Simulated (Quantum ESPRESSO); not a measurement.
# Angle-resolved view of the (110) face of zinc-blende ZnS (14-atom slab), part 2 of 2

Aim: the bands that angle-resolved photoemission would see on the (110) face of zinc-blende ZnS (14-atom slab), and the vacuum level.

Quantum ESPRESSO 7.5; DFT, PBEsol, plane waves, ultrasoft GBRV pseudopotentials, scalar-relativistic.

So far, gap on the k-mesh (eV): step 3 (self-consistent run) 2.20.

## 6. Bands by layer

The bands are solved at chosen points on the fixed potential, and their plane-wave coefficients give each state's share by layer.

bands.in

```
&control
  calculation = 'bands'
  prefix = 'pes'
  outdir = './tmp'
  pseudo_dir = './pp'
  verbosity = 'high'
/
&system
  ibrav = 0
  nat = 14
  ntyp = 2
  ecutwfc = 40.0
  ecutrho = 200.0
  occupations = 'smearing'
  nbnd = 108
  smearing = 'fd'
  degauss = 0.00147
/
&electrons
  conv_thr = 8.4e-08
  mixing_beta = 0.3
  electron_maxstep = 120
  mixing_mode = 'local-TF'
  diago_full_acc = .true.
/
ATOMIC_SPECIES
S 32.0600 s_pbesol_v1.4.uspp.F.UPF
Zn 65.3800 zn_pbesol_v1.uspp.F.UPF
CELL_PARAMETERS angstrom
 3.824740460 0.000000000 0.000000000
 0.000000000 5.409001500 0.000000000
 0.000000000 0.000000000 25.774222200
ATOMIC_POSITIONS crystal
S 0.500000000 0.245821200 0.726847860
Zn 0.000000000 0.049764400 0.706183900
Zn 0.500000000 0.479636890 0.652201710
S 1.000000000 0.734158130 0.648586580
Zn 0.000000000 0.000000000 0.574197010
S 0.500000000 0.250000000 0.574197010
Zn 0.500000000 0.500000000 0.500000000
S 1.000000000 0.750000000 0.500000000
Zn 0.000000000 0.000000000 0.425802990
S 0.500000000 0.250000000 0.425802990
Zn 0.500000000 0.479636890 0.347798290
S 1.000000000 0.734158130 0.351413420
Zn 0.000000000 0.049764400 0.293816100
S 0.500000000 0.245821200 0.273152140
K_POINTS crystal
36
 0.50000000 0.00000000 0.00000000 1
 0.45000000 0.00000000 0.00000000 1
 0.40000000 0.00000000 0.00000000 1
 0.35000000 0.00000000 0.00000000 1
 0.30000000 0.00000000 0.00000000 1
 0.25000000 0.00000000 0.00000000 1
 ! [... 28 more points ...]
 0.50000000 0.12500000 0.00000000 1
 0.50000000 0.06250000 0.00000000 1
```

Command:

```
> OMP_NUM_THREADS=1 mpirun -n 4 pw.x -nk 4 -in bands.in > bands.out
```

The job ended after 7.6 min (4 MPI ranks of Arm Neoverse V2, shared host; 30 min of CPU time).

A(k,E), total over k along the path and E. Zero: valence-band maximum.

Ten even steps from '0' (0.1 eV⁻¹) to '9' (28.7 eV⁻¹), each cell a mean:
```
0000000000000000000000011111111001100
1111110111111111112221211111111111111
0001111111111111111111111111111100000
0011112211000000000001111111111101100
2221111111100000111111111111111111222
1112111111111111111112111100001112111
0000110000111112111100000001111110000
0000000000000000000000000000000000000
0000000000000000000000000000000000000
0000000000000000000000000000000000000
0000000000000000000000000000000000000
0000000000000000000000000000000000000
0000000112222221100000000000000000000
1111111211111122344322222211111111111
1112111111111112222232111222122221111
2222122222222111000001211111111122222
1111222211111100000000011111111111111
0011111000000000000000110000000000000
2110000000000011000000111100000001122
1111111111111110000000112221112222211
0000000000000000111111000012222110000
9999888888888888888888889999999999999
```
Columns: k along the path (Å⁻¹) from 0 to 2.80 (not evenly spaced); rows upwards: E (eV) from -5.99 to 7.41.

A(k,E), top over k along the path and E. Zero: valence-band maximum.

Ten even steps from '_' (0.0 eV⁻¹) to '@' (7.9 eV⁻¹), each cell a mean:
```
______________________________________________..............______....____
............__............................................................
______............................................____......______________
____......................______________......................____________
::::::................________............::......................::::::::
......................................::::::........________..............
______............__..........::::......______________..............______
__________________________..______________________________________________
__________________________________________________________________________
__________________________________________________________________________
__________________________________________________________________________
__________________________________________________________________________
______________..::::::::::::::::....____..________________________________
..............::............::::--==++==--::::::::::::::..................
::::::::::..::................::::....::--::......::::::::::::::::::::::::
............::::::::::::::......__________..::............::::::::::::....
........::::::::............________......____............................
____..................______________________....__________________________
::::....__..________________......______..............____________..::::::
..........______________....__________________....::::::::::::::::::......
________________________________..........__________..::::::......________
@@@@@@@@@@%%@@@@@@@@@@@@@@@@%%%%%%%%%%%%%%%%%%%%@@@@@@@@@@@@@@@@@@@@@@@@@@
```
Columns: k along the path (Å⁻¹) from 0 to 2.80 (not evenly spaced); rows upwards: E (eV) from -5.99 to 7.41.

A(k,E), middle over k along the path and E. Zero: valence-band maximum.

Values in eV⁻¹, 12 rows by 16 columns, each cell a mean:
```
1.3 0.7 0.3 0.6 1.0 1.4 1.3 1.4 1.3 1.5 2.1 2.1 1.9 1.5 1.3 1.4
0.7 1.0 1.6 1.9 1.6 1.3 0.9 0.7 0.8 1.6 1.5 2.1 2.5 1.7 1.0 0.6
2.7 3.0 2.5 1.9 1.5 1.4 1.2 1.5 1.9 2.2 1.8 1.1 1.0 1.7 2.5 2.7
1.2 0.8 0.8 0.9 1.1 1.3 1.8 1.7 1.4 0.6 0.6 0.9 0.9 1.1 1.0 1.2
0.3 0.1 0.1 0.3 0.5 0.5 0.2 0.1 0.1 0.1 0.1 0.1 0.1 0.1 0.1 0.3
0.1 0.1 0.1 0.1 0.1 0.1 0.1 0.1 0.1 0.1 0.1 0.1 0.1 0.1 0.1 0.1
0.1 0.1 0.3 0.8 1.5 1.3 0.7 0.3 0.2 0.2 0.2 0.1 0.1 0.1 0.1 0.1
0.9 1.2 1.7 2.0 1.7 1.8 2.8 4.2 4.3 2.9 2.5 2.1 2.0 1.7 1.1 0.9
3.7 3.1 2.7 2.1 1.9 2.1 2.1 1.1 1.0 2.1 1.9 2.0 2.2 2.8 3.7 3.9
1.0 1.8 1.7 1.4 1.3 1.0 0.6 0.9 1.0 1.3 1.0 1.1 1.0 0.7 0.5 0.6
2.3 1.8 1.5 1.5 1.5 1.6 1.5 1.2 1.1 1.4 2.5 2.2 1.6 2.2 2.6 2.6
6.7 6.6 6.4 6.1 6.1 6.0 6.0 6.4 6.4 6.3 6.7 8.0 8.9 8.0 7.0 6.7
```
Columns: k along the path (Å⁻¹) from 0 to 2.80 (not evenly spaced); rows upwards: E (eV) from -5.99 to 7.41.

Peaks of A(k,E) at the labelled points: for each region the eleven nearest the zero at most, each over 6 % of that point's highest, and the highest may be left out; weight and spread sum the levels within three half widths or 0.3 eV, so near peaks share levels. Peaks of the spectral function, the first 40 of 132 rows:

```tsv
point	weight on	E (eV)	A (1/eV)	weight near the peak	rms spread of levels (eV)
X	total	-2.65	7.8	4	0.132
X	total	-2.37	8.693	6	0.181
X	total	-2.21	10.11	5	0.124
X	total	-1.81	8.457	5	0.192
X	total	-1.59	7.418	4	0.121
X	total	-1.17	5.14	2	0.08
X	total	-1.03	5.114	3	0.162
X	total	-0.81	4.202	2	0.117
X	total	2.79	3.545	1	0
X	total	3.17	3.691	1	0
X	total	3.77	4.169	2	0.128
X	top	-4.07	4.867	1.625	0.046
X	top	-2.65	2.804	0.943	0.086
X	top	-2.11	1.396	0.774	0.189
X	top	-1.79	2.774	1.756	0.171
X	top	-1.59	3.032	1.564	0.119
X	top	-1.03	2.04	1.078	0.151
X	top	-0.81	1.532	0.818	0.116
X	top	2.79	1.255	0.355	0
X	top	3.17	1.537	0.439	0
X	top	4.03	0.99	0.506	0.181
X	top	4.35	1.84	0.794	0.145
X	middle	-4.39	4.717	1.336	0.018
X	middle	-4.05	4.924	1.707	0.057
X	middle	-2.37	6.675	4.1	0.132
X	middle	-2.21	7.424	4.008	0.122
X	middle	-1.81	2.811	1.416	0.187
X	middle	-1.19	1.834	0.544	0.057
X	middle	-0.79	1.102	0.351	0.1
X	middle	3.77	2.935	1.376	0.127
X	middle	4.03	2.73	1.943	0.199
X	middle	4.25	2.821	1.394	0.134
X	middle	4.65	2.901	2.228	0.173
Γ	total	-3.59	3.857	1	0
Γ	total	-3.07	4.826	2	0.086
Γ	total	-2.91	5.433	3	0.133
Γ	total	-2.11	7.641	4	0.14
Γ	total	-1.83	7.132	3	0.112
Γ	total	-1.43	4.311	1	0
Γ	total	-0.87	7.976	3	0.068
```

## 7. What came out

```json
{
 "ionisation potential": "6.03 eV",
 "electron affinity (Kohn–Sham)": "3.82 eV",
 "Zn 3d centre of the filled part above −10 eV, from the plotted curve, layer 3": "-5.84 eV",
 "Zn 3d centre of the filled part above −10 eV, from the plotted curve, middle": "-5.83 eV",
 "Zn 3d centre of the filled part above −10 eV, from the plotted curve, layer 1": "-5.92 eV"
}
```

**Reading.** The valence top of the (110) face of zinc-blende ZnS (14-atom slab) lies 6.03 eV below the vacuum and the lowest empty level 3.82 eV. Only the strongest levels a point were stored, too few to count surface states. At 21.2 eV the valence spectrum has its highest listed peaks within 10.4 eV at 0.9 eV (S 3p), 4.2 eV (S 3p) and 6.1 eV (Zn 3d). At 1486.7 eV the valence spectrum has its highest listed peak within 13 eV at 6.0 eV (Zn 3d). The shell named is the one with most of the intensity, cross sections included, not always the one with most states there. In the main run, from 1486.7 eV towards hard X-rays the S 3s share grows by 43 points, as its cross section falls more slowly with photon energy than those of the shells it gains on. Semilocal functionals put filled localised shells such as Zn 3d too near the top of the filled states. The slab's own atoms span 11.7 Å, so bulk bands appear as a few quantum-well levels, and states of the two faces can mix. The affinity uses the Kohn–Sham gap, which is too small, so the true affinity is lower and the true ionisation potential usually higher.

[Logs are printed without paths, hosts, clocks, repeated set-up lines and the standing remarks that a program may print on its own settings, such as how far it seeks lower states.]

[Hosts, paths, dates, database ids (printed as entryN), source tags and the programs' standing remarks are cut or masked in the printed files.]

[Maps of the electrostatic potential energy from the unnamed code leave out the sawtooth potential of an applied field or a dipole correction, so their vacuum need not be flat; work functions include it.]
